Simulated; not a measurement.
# What SnPt (model cell, started as CsCl type) distorts into

Aim: this structure of SnPt (model cell, started as CsCl type) is to be tested for unstable modes, and one is followed downhill.

Program: an electronic-structure code. Level of theory: DFT PBE, scalar-relativistic, plane waves, PAW. Results are calculated unless marked as measured.

The structure was built from a prototype and need not be the compound's stable phase.

### 1. Starting point

The structure is cubic, space group Pm-3m (No. 221). The conventional cell has a = 3.381 Å, b = 3.381 Å, c = 3.381 Å, α = 90.00°, β = 90.00°, γ = 90.00°. Nearest to Pt lie 8 Sn at 2.93 Å. Nearest to Sn lie 8 Pt at 2.93 Å. Farther neighbours are not listed.

### 2. Response at finite wavevector

The cell comes from relaxations at this level that are not shown. Stability and thermal properties need the whole zone. Linear response on a 4×4×4 q mesh gives force constants as far as a supercell of that size would.

The input, input.yaml:

```yaml
crystal:
  lattice:
    - [3.3808514485, 0.0, 0.0]
    - [0.0, 3.3808514485, 0.0]
    - [0.0, 0.0, 3.3808514485]
  atoms:
    - { symbol: Pt, position: [0.0, 0.0, 0.0] }
    - { symbol: Sn, position: [0.5, 0.5, 0.5] }
kpoints:
  mp_grid: { grid: [12, 12, 12] }
hamiltonian:
  xc: pbe
scf:
  occupations: { method: methfessel_paxton, width: 0.15 }
output:
  eigenvalues: true
phonons:
  method: dfpt
  qmesh: [4, 4, 4]
  temperatures: { t_max: 1000, t_step: 50 }
  qpath:
    path:
      - [[0.0, 0.0, 0.0], [0.0, 0.5, 0.0], [0.5, 0.5, 0.0], [0.0, 0.0, 0.0], [0.5, 0.5, 0.5], [0.0, 0.5, 0.0]]
      - [[0.5, 0.5, 0.5], [0.5, 0.5, 0.0]]
    npoints: 10
```

Command:

```console
> dft run input.yaml --threads 4 --pin off --max-ram 7168MiB --backend cpu --events-out ev --progress --plain --runs-dir out
```

Numbers of over 12 decimals in the logs are rounded to 6 here.

What it wrote:

```text
Engine: dft, x86_64-unknown-linux-gnu
Pseudopotentials: kind: paw
Pseudopotential: Pt, paw, valence charge 18, recommended cutoff 420 eV (normal), Pt.paw
Pseudopotential: Sn, paw, valence charge 14, recommended cutoff 420 eV (normal), Sn.paw
Functional definition: PBE
  parameter kappa = 0.804
  parameter beta = 0.066725
  exchange = pbe_x(kappa = kappa, mu = beta*pi^2/3)
  correlation = pbe_c(beta = beta)
Crystal: 2 atoms, lattice volume = 38.644 Å³
Basis set: ecut = 420 eV, 739 PW (Γ), exchange–correlation on 48×48×48 points (8 copies of the dense FFT grid, shifted against one another)
Bands: 20, of which v1, the nominal top of the filled ones, is band 16 counted from 1 (15 counted from 0)
Symmetry: 48 space group operations
k-points: 84 of 1728
Non-local potential: Pt, projectors of the file, l = 0: 3, l = 1: 2, l = 2: 2, l = 3: 1
Non-local potential: Sn, projectors of the file, l = 0: 2, l = 1: 2, l = 2: 2, l = 3: 2
PAW form: soft (Blöchl's): semilocal exchange-correlation on the pseudo side does not see the compensation charge
PAW one-centre angular grid: Pt, 590 points (default); XC on 64 Gauss nodes
PAW one-centre angular grid: Sn, 590 points (default); XC on 64 Gauss nodes
Initial density: superposition of atomic densities (neutral atoms: chi_scale 0, normalization atom), corrected by the library's trained network
Initial wavefunctions: pseudopotential atomic-orbital guess
Functional: x = pbe(κ = 0.804, μ = 0.219515), c = pbe(β = 0.066725)
SCF iter   1: F=—  HF=-18547.646165 eV  |F-HF|=—  |Δ(HF+E_count)|=         —  Δρ=2.39e-3  dr2=1.93e-3  ethr=1.77e-3  ⟨swp⟩=5.2  Hψ=7314  notcnv=0
preconditioner: auto → Kerker (q_TF=auto, 2.644 Å⁻¹)  [metal: Δε(μ)=0.035 eV  Ē_g=15.954 eV  σ=0.150 eV  W_gap=0.19  n_scr=18 (ndim 8)  ℏωp=29.3 eV  f_vac=0.000  D(μ)=1.21/eV (n_scr^D=6)]
SCF iter   2: F=—  HF=-18547.645501 eV  |F-HF|=—  |Δ(HF+E_count)|=   6.63e-4  S|Δr|=    0.00e0  Δρ=1.41e-3  dr2=5.19e-4  ethr=6.03e-6  ⟨swp⟩=2.4  Hψ=3059  notcnv=0
SCF iter   3: F=—  HF=-18547.645527 eV  |F-HF|=—  |Δ(HF+E_count)|=   2.53e-5  S|Δr|=    0.00e0  Δρ=3.60e-4  dr2=6.22e-5  ethr=1.62e-6  ⟨swp⟩=2.5  Hψ=2377  notcnv=0
SCF iter   4: F=—  HF=-18547.645510 eV  |F-HF|=—  |Δ(HF+E_count)|=   1.65e-5  S|Δr|=    0.00e0  Δρ=9.77e-5  dr2=3.82e-6  ethr=1.94e-7  ⟨swp⟩=2.0  Hψ=1973  notcnv=0
SCF iter   5: F=—  HF=-18547.645508 eV  |F-HF|=—  |Δ(HF+E_count)|=   2.35e-6  S|Δr|=    0.00e0  Δρ=2.16e-5  dr2=1.30e-7  ethr=1.19e-8  ⟨swp⟩=2.2  Hψ=2595  notcnv=0
SCF iter   6: F=—  HF=-18547.645511 eV  |F-HF|=—  |Δ(HF+E_count)|=   3.05e-6  S|Δr|=    0.00e0  Δρ=5.24e-6  dr2=7.92e-9  ethr=4.07e-10  ⟨swp⟩=2.3  Hψ=2656  notcnv=0
SCF iter   7: F=—  HF=-18547.645511 eV  |F-HF|=—  |Δ(HF+E_count)|=   3.60e-9  S|Δr|=    0.00e0  Δρ=1.03e-6  dr2=4.98e-10  ethr=2.48e-11  ⟨swp⟩=2.0  Hψ=2633  notcnv=0
SCF iter   8: F=-18547.645511 eV  HF=-18547.645511 eV  |F-HF|=3.64e-12  |Δ(HF+E_count)|=  5.09e-11  S|Δr|=    0.00e0  Δρ=1.86e-7  dr2=7.57e-12  ethr=1.00e-12  ⟨swp⟩=4.8  Hψ=8762  notcnv=0
SCF 1 converged in 8 iterations: F = -18547.645511 eV  dr2 = 7.57e-12
  greatest PAW one-centre occupation: 1.000 electrons in one spin orbital (limit 2), on the Pt atom at site 0 (counted from 0), in its partial waves of l = 0
Initial density: read from a saved state, or passed on in memory by an earlier SCF of this step, an earlier step, the calling program or the single point that the run made first
iter 1 solved again at ethr=1.38e-8 eV; its pass at ethr=3.10e-3 eV (dr2=4.42e-6 eV) is discarded
SCF iter   1: F=—  HF=-18547.645508 eV  |F-HF|=—  |Δ(HF+E_count)|=         —  Δρ=6.37e-7  dr2=1.09e-10  ethr=1.38e-8  ⟨swp⟩=4.3  Hψ=12947  notcnv=0
eigensolver tolerance schedule: the retry pair's looser diagonalisation over-reported the residual by 40625.32 of it (diagonalisation noise at 0.22 of the residual, at the tolerance the schedule requests for it); recorded, not acted on — ethr = c·dr2/N_el stays at c = 1.0e-1
preconditioner: auto → Kerker (q_TF=auto, 2.644 Å⁻¹)  [metal: Δε(μ)=0.027 eV  Ē_g=15.937 eV  σ=0.150 eV  W_gap=0.15  n_scr=18 (ndim 8)  ℏωp=29.3 eV  f_vac=0.000  D(μ)=1.22/eV (n_scr^D=6)]
SCF iter   2: F=—  HF=-18547.645511 eV  |F-HF|=—  |Δ(HF+E_count)|=   2.57e-6  S|Δr|=    0.00e0  Δρ=4.20e-7  dr2=8.31e-11  ethr=1.00e-12  ⟨swp⟩=2.9  Hψ=3510  notcnv=0
SCF iter   3: F=—  HF=-18547.645511 eV  |F-HF|=—  |Δ(HF+E_count)|=  1.82e-11  S|Δr|=    0.00e0  Δρ=2.43e-7  dr2=2.62e-11  ethr=1.00e-12  ⟨swp⟩=1.0  Hψ=1680  notcnv=0
SCF iter   4: F=-18547.645511 eV  HF=-18547.645511 eV  |F-HF|=7.28e-12  |Δ(HF+E_count)|=  3.64e-12  S|Δr|=    0.00e0  Δρ=7.89e-8  dr2=2.33e-12  ethr=1.00e-12  ⟨swp⟩=1.5  Hψ=3876  notcnv=0
SCF 2 converged in 4 iterations: F = -18547.645511 eV  dr2 = 2.33e-12
phonons: the bands overlap, so this run is a metal and interpolates without the dipole-dipole term. If the crystal is really an insulator or semiconductor, its LO-TO splitting is missing
NSCF: frozen V_eff on 84 k-points
NSCF: frozen V_eff on 196 k-points
DFPT response loops at q = (0, 0, 0) (fractional): preconditioner auto → Kerker (q_TF=auto, 2.644 Å⁻¹) (partly filled bands, converged f_vac=0.000); β = 1.00, the filter's whole step (`scf.mixing.beta` (0.50) is not read by the response loops under this deck's `scf.mixing.preconditioner`; to damp them name `kerker` or `kerker_dos`, under which they read `scf.mixing.beta`, and type it under 1.00, their step now; both keys bind the ground state too); Broyden in place of MSR1
NSCF: frozen V_eff on 1176 k-points
DFPT response loops at q = (0, 0, 0.25) (fractional): mixed as the last ones told, above
NSCF: frozen V_eff on 686 k-points
DFPT response loops at q = (0, 0, -0.5) (fractional): mixed as the last ones told, above
NSCF: frozen V_eff on 2016 k-points
DFPT response loops at q = (0, 0.25, 0.25) (fractional): mixed as the last ones told, above
NSCF: frozen V_eff on 1176 k-points
DFPT response loops at q = (0, 0.25, -0.5) (fractional): mixed as the last ones told, above
NSCF: frozen V_eff on 686 k-points
DFPT response loops at q = (0, -0.5, -0.5) (fractional): mixed as the last ones told, above
NSCF: frozen V_eff on 1872 k-points
DFPT response loops at q = (0.25, 0.25, 0.25) (fractional): mixed as the last ones told, above
NSCF: frozen V_eff on 2016 k-points
DFPT response loops at q = (0.25, 0.25, -0.5) (fractional): mixed as the last ones told, above
NSCF: frozen V_eff on 1176 k-points
DFPT response loops at q = (0.25, -0.5, -0.5) (fractional): mixed as the last ones told, above
NSCF: frozen V_eff on 392 k-points
DFPT response loops at q = (-0.5, -0.5, -0.5) (fractional): mixed as the last ones told, above
SCF converged after 8 iterations
Stability not checked: this state was not tested for a lower state beside it, because cold or Methfessel-Paxton smearing, or corrected tetrahedra, fill the levels in a way that the test cannot read (fill_not_monotonic; see scf.lower_state_search)
Free energy (F): -18547.645511 eV
Harris-Foulkes:  -18547.645511 eV  (|F-HF|=3.64e-12)
Internal energy: -18547.644956 eV  (E = F + TS)
E sigma→0 (E₀):  -18547.645372 eV
Entropy (-TS):   -0.000555 eV (-0.277 meV/atom)
Fermi energy:    17.167225 eV
--- Per-component energies (eV) ---
  E_band       = -235.147886
  E_kinetic    = 826.792546
  E_local      = -2422.935059  (includes V_loc(G=0)·N_el)
  E_nonlocal   = 169.128330
  E_hartree    = 1119.269213
  E_xc         = -644.456895
  E_vxc        = -399.152324  (∫ρ·V_xc dr)
  E_paw        = -13592.731531  (= ΣΔE_a)
  E_vpaw       = -647.519872  (= ΣTr[D̂ρ^β])
  E_aug_tail   = 0.000195  (compensation charges beyond the density's cutoff)
  E_ewald      = -4002.711756
  E_smearing   = -0.000555  (= −TS)
  E_closure    = 0.000000  (closes the sum)
  Σ components = -18547.645511   (vs F -18547.645511, Δ=0.00e0)
--- Band table (eV; the first three rows and the last of 84) ---
  k-point 0: bands = [... 12 lower, 14.8225, 14.8225, 14.8225, 19.1417, 19.1417, 19.1417, 21.6444, 26.2671]
  k-point 1: bands = [... 12 lower, 14.7025, 14.7025, 14.8221, 18.2816, 19.3807, 19.3807, 22.3240, 26.1375]
  k-point 2: bands = [... 12 lower, 14.4162, 14.4162, 14.8210, 16.9463, 20.0244, 20.0244, 23.1403, 25.7992]
  k-point 83: bands = [... 12 lower, 13.2510, 15.6629, 15.6629, 19.3232, 19.3232, 19.3232, 19.3275, 20.6425]
--- Phonons (Γ-DFPT): 2 representative perturbations + reference (Σ response iterations 6) ---
  ASR residual: 1.647e-4 → 0.000e0 eV/Å²; symmetrization residual: 3.937e-5 eV/Å²
  ASR residual per site (eV/Å²): 6.16e-5 1.65e-4
  Γ frequencies (cm⁻¹): 0.00 0.00 0.00 72.75 72.75 72.75
--- Phonons (arbitrary-q DFPT): 10 irreducible q on the 4×4×4 mesh ---
  q = [0.0000, 0.0000, 0.0000] (star 1, of the zone-centre solve; hermiticity 5.48e-5, symmetrization 3.67e-12): -0.00 0.00 0.00 72.75 72.75 72.75
  q = [0.0000, 0.0000, 0.2500] (star 6, 4 solved perturbations in 1848 linear systems a pass and spin channel, the states on 588 of 1728 k-point pairs; hermiticity 1.24e-5, symmetrization 6.32e-13): 20.33 20.33 39.01 76.68 76.68 116.54
  q = [0.0000, 0.0000, -0.5000] (star 3, 4 solved perturbations in 1078 linear systems a pass and spin channel, the states on 343 of 1728 k-point pairs; hermiticity 7.00e-9, symmetrization 3.07e-10): 39.25 44.71 44.71 71.26 71.26 155.95
  q = [0.0000, 0.2500, 0.2500] (star 12, 4 solved perturbations in 3108 linear systems a pass and spin channel, the states on 1008 of 1728 k-point pairs; hermiticity 1.39e-5, symmetrization 1.53e-13): 11.19 26.31 40.42 69.69 106.64 121.33
  q = [0.0000, 0.2500, -0.5000] (star 12, 6 solved perturbations on 588 of 1728 k-point pairs; hermiticity 6.80e-6, symmetrization 5.51e-9): -32.67 37.45 43.53 63.01 110.25 143.93
  q = [0.0000, -0.5000, -0.5000] (star 3, 4 solved perturbations in 1078 linear systems a pass and spin channel, the states on 343 of 1728 k-point pairs; hermiticity 7.22e-6, symmetrization 2.06e-10): -44.95 -44.95 -12.26 53.40 131.64 131.64
  q = [0.2500, 0.2500, 0.2500] (star 8, 2 solved perturbations on 936 of 1728 k-point pairs; hermiticity 4.36e-6, symmetrization 1.52e-12): 12.88 31.11 31.11 109.77 109.77 118.83
  q = [0.2500, 0.2500, -0.5000] (star 12, 4 solved perturbations in 3108 linear systems a pass and spin channel, the states on 1008 of 1728 k-point pairs; hermiticity 8.54e-7, symmetrization 1.89e-9): -38.29 16.51 53.24 102.57 108.20 135.23
  q = [0.2500, -0.5000, -0.5000] (star 6, 4 solved perturbations in 1848 linear systems a pass and spin channel, the states on 588 of 1728 k-point pairs; hermiticity 3.06e-6, symmetrization 1.42e-9): 23.47 23.47 45.14 96.20 131.51 131.51
  q = [-0.5000, -0.5000, -0.5000] (star 1, 2 solved perturbations on 196 of 1728 k-point pairs; hermiticity 4.93e-11, symmetrization 2.46e-11): 59.26 59.26 59.26 121.46 121.46 121.46
  sum rule: each row above includes the acoustic sum rule's correction from the zone centre's row sums; it moved no ω² by more than (0.61 cm⁻¹)²
  mesh force constants: q→R imaginary residual 3.01e-18; ASR residual 1.647e-4 → 0.000e0 eV/Å²; symmetrization residual 2.665e-15 eV/Å²
  interpolated dispersion: 62 rows × 6 modes
  density of states and harmonic sums: on the 20×20×20 q-mesh, interpolated from the force constants of a 4×4×4 supercell (no non-analytic term)
  largest difference from the sums on the solved wave vectors: F 5.33e-2 eV, S 6.94e-5 and C_V 1.61e-5 eV/K
  zero-point energy: 0.024332 eV/cell   skipped modes (ω ≤ 0): 205, of them read as no rigid motion or as one in doubt: 202 (7.494e-1 modes/cell left out, lowest -44.95 cm⁻¹)   left out of the sums: 1.25e-1 of the cell's modes: C_V's classical limit lies that fraction below 3 k_B per atom; for a crystal, a wire or a layer, F and S can be off by more, and a phonons.interpolated_qmesh denser along its periods is the remedy for the sampling
```

Wall time 7.3 min (4 threads of Intel Xeon Platinum 8259CL at 2.50GHz (Skylake/Cascade Lake), shared host); peak memory 2.1 GiB; 20 min of CPU time.

Numbers from this step:

| Property | Result |
| --- | --- |
| volume per atom | 19.32 Å³ |
| gap on the k-mesh | 0 eV |
| sum-rule residual before enforcement | 1.65e-4 eV/Å² |
| lowest frequency on the path | -44.95 cm⁻¹ |
| point group | m-3m |
| highest frequency on the path or at a solved wavevector | 156 cm⁻¹ |
| highest optical mode at the zone centre (no LO-TO term) | 72.75 cm⁻¹ |
| lowest optical zone-centre mode | 72.75 cm⁻¹ |
| lowest mode on the q mesh (acoustic modes at Γ apart) | -44.95 cm⁻¹ |

Frequencies (cm⁻¹) solved at each irreducible wavevector; negative means imaginary. Frequencies by wavevector, by row:

```tsv
q in reciprocal lattice units	star	mode 1	mode 2	mode 3	mode 4	mode 5	mode 6
0 0 0	1	0	0	0	72.8	72.8	72.8
0 0 0.25	6	20.3	20.3	39	76.7	76.7	116.5
0 0 -0.5	3	39.2	44.7	44.7	71.3	71.3	155.9
0 0.25 0.25	12	11.2	26.3	40.4	69.7	106.6	121.3
0 0.25 -0.5	12	-32.7	37.5	43.5	63	110.2	143.9
0 -0.5 -0.5	3	-45	-45	-12.3	53.4	131.6	131.6
0.25 0.25 0.25	8	12.9	31.1	31.1	109.8	109.8	118.8
0.25 0.25 -0.5	12	-38.3	16.5	53.2	102.6	108.2	135.2
0.25 -0.5 -0.5	6	23.5	23.5	45.1	96.2	131.5	131.5
-0.5 -0.5 -0.5	1	59.3	59.3	59.3	121.5	121.5	121.5
```

Interpolated from a 4×4×4 q mesh. The phonon branches at the labelled points (cm⁻¹):

```tsv
point	branch 1	branch 2	branch 3	branch 4	branch 5	branch 6
Γ	0	0	0	73	73	73
halfway	20	20	39	77	77	116
X	39	45	45	71	71	156
halfway	-33	38	44	63	110	144
M	-45	-45	-12	53	132	132
halfway	11	26	40	70	107	121
Γ	0	0	0	73	73	73
halfway	13	31	31	110	110	119
R	59	59	59	122	122	122
halfway	-38	16	53	103	108	135
X	39	45	45	71	71	156
jump to R	59	59	59	122	122	122
halfway	24	24	45	96	132	132
M	-45	-45	-12	53	132	132
```

The phonon branches as a text plot (rows in cm⁻¹):

```
    152 |      ****                                    ***
    143 |     *    **                                **
    135 |            ******                        **        ****
    127 |    *       ** *****               *   ***        **
    118 |   *       *      ***          ************      *
    110 |                    **        **          **      *
    102 |          *                 ***            **      *
     93 |  *      *           **     **              **      *
     85 |                      **   *                 **
     76 |******  *            *******                  **     *
     68 |      *****       ***                           *     *
     60 |           **   **                  ******       *     *
     51 |         **  ***                   **  *  *****   **
     43 |   ********         ***           *     *     *** * *
     35 |  *  *  *  *      **   *   *** *** *     *   * *   *
     26 | *  *       *    ****     *   *          *  *       **
     18 |*  *         *  **   *  *   **            **          *
      9 | **         *  *    * *** **   *
      1 |*                       **
     -7 |         *        **              *                    *
    -16 |              *                 **            *
    -24 |          *     **                        *
    -32 |             *  *                            *       *
    -41 |           *****                           **         **
         Γ      X      M          Γ            R        X|R     M
```

Symmetry leaves 10 wavevectors to solve. The lowest mode among them, the acoustic zeros apart, lies at q = (0, -0.5, -0.5) and is imaginary, 45.0i cm⁻¹, so the energy falls along it.

### 3. The mode frozen in, largest atomic shift 0 Å

The mode followed lies at q = (0.25, 0.25, -0.5) with frequency 38.3i cm⁻¹, one of the unstable modes though not the softest. At small amplitude the distorted cell has space group no. 63 by a symmetry search on the positions. The undistorted cell that holds it gives the zero of energy on the same k mesh.

System of this step: SnPt (model cell, started as CsCl type). It takes space group Pm-3m (No. 221, cubic). Conventional cell: a = 3.381 Å, b = 3.381 Å, c = 3.381 Å, α = 90.00°, β = 90.00°, γ = 90.00°. Pt has 8 Sn at 2.93 Å nearest. Nearest to Sn lie 8 Pt at 2.93 Å. Farther neighbours are not listed.

The input, input.yaml:

```yaml
crystal:
  lattice:
    - [-3.3808514485, 3.3808514485, 0.0]
    - [-3.3808514485, -3.3808514485, -3.3808514485]
    - [-3.3808514485, -3.3808514485, 3.3808514485]
  atoms:
    - { symbol: Pt, position: [0.0, 0.5, 0.5] }
    - { symbol: Pt, position: [0.5, 0.25, 0.25] }
    - { symbol: Pt, position: [0.0, 1.0, 1.0] }
    - { symbol: Pt, position: [0.5, 0.75, 0.75] }
    - { symbol: Sn, position: [0.5, 0.25, 0.75] }
    - { symbol: Sn, position: [0.0, 0.0, 0.5] }
    - { symbol: Sn, position: [0.5, 0.75, 0.25] }
    - { symbol: Sn, position: [0.0, 0.5, 0.0] }
kpoints:
  mp_grid: { grid: [8, 6, 6] }
hamiltonian:
  xc: pbe
scf:
  occupations: { method: methfessel_paxton, width: 0.15 }
output:
  forces: true
  stress: true
  eigenvalues: true
```

What it wrote:

```text
[...]
Crystal: 8 atoms, lattice volume = 154.575 Å³
Basis set: ecut = 420 eV, 3035 PW (Γ), exchange–correlation on 64×80×80 points (8 copies of the dense FFT grid, shifted against one another)
Bands: 77, of which v1, the nominal top of the filled ones, is band 64 counted from 1 (63 counted from 0)
Symmetry: 32 space group operations
[...]
k-points: 65 of 288
[...]
k-point 0: bands = [... 60 lower, 15.6083, 15.9816, 15.9816, 17.2626, 17.3615, 18.0588, 18.0588, 19.1399, ... 9 higher]
  k-point 1: bands = [... 60 lower, 15.6941, 16.1229, 16.3208, 17.1580, 17.5971, 17.6341, 18.3442, 18.8079, ... 9 higher]
  k-point 2: bands = [... 60 lower, 16.2410, 16.2823, 16.3512, 16.8269, 17.3247, 18.5419, 18.7334, 18.7346, ... 9 higher]
  k-point 64: bands = [... 60 lower, 15.8043, 15.8043, 15.9814, 15.9814, 18.0602, 18.0602, 20.6457, 20.6457, ... 9 higher]
[key lines of the parts left out:]
SCF converged after 6 iterations
Free energy (F): -74190.587866 eV
Fermi energy:    17.171757 eV
P = ⅓ Tr σ = -0.1094 GPa (-1.094 kbar)
```

It took 12 s on 4 threads; peak memory 0.95 GiB.

This step gave:

```yaml
pressure: -0.1094 GPa
energy_from_the_undistorted_cell: 0 meV/atom
```

The run ends at a pressure of -0.11 GPa.

(Part 1 of 2 ends here.)

[Logs are printed without paths, hosts, clocks, repeated set-up lines and the standing remarks that a program may print on its own settings, such as how far it seeks lower states.]

[Hosts, paths, dates, database ids (printed as entryN), source tags and the programs' standing remarks are cut or masked in the printed files.]
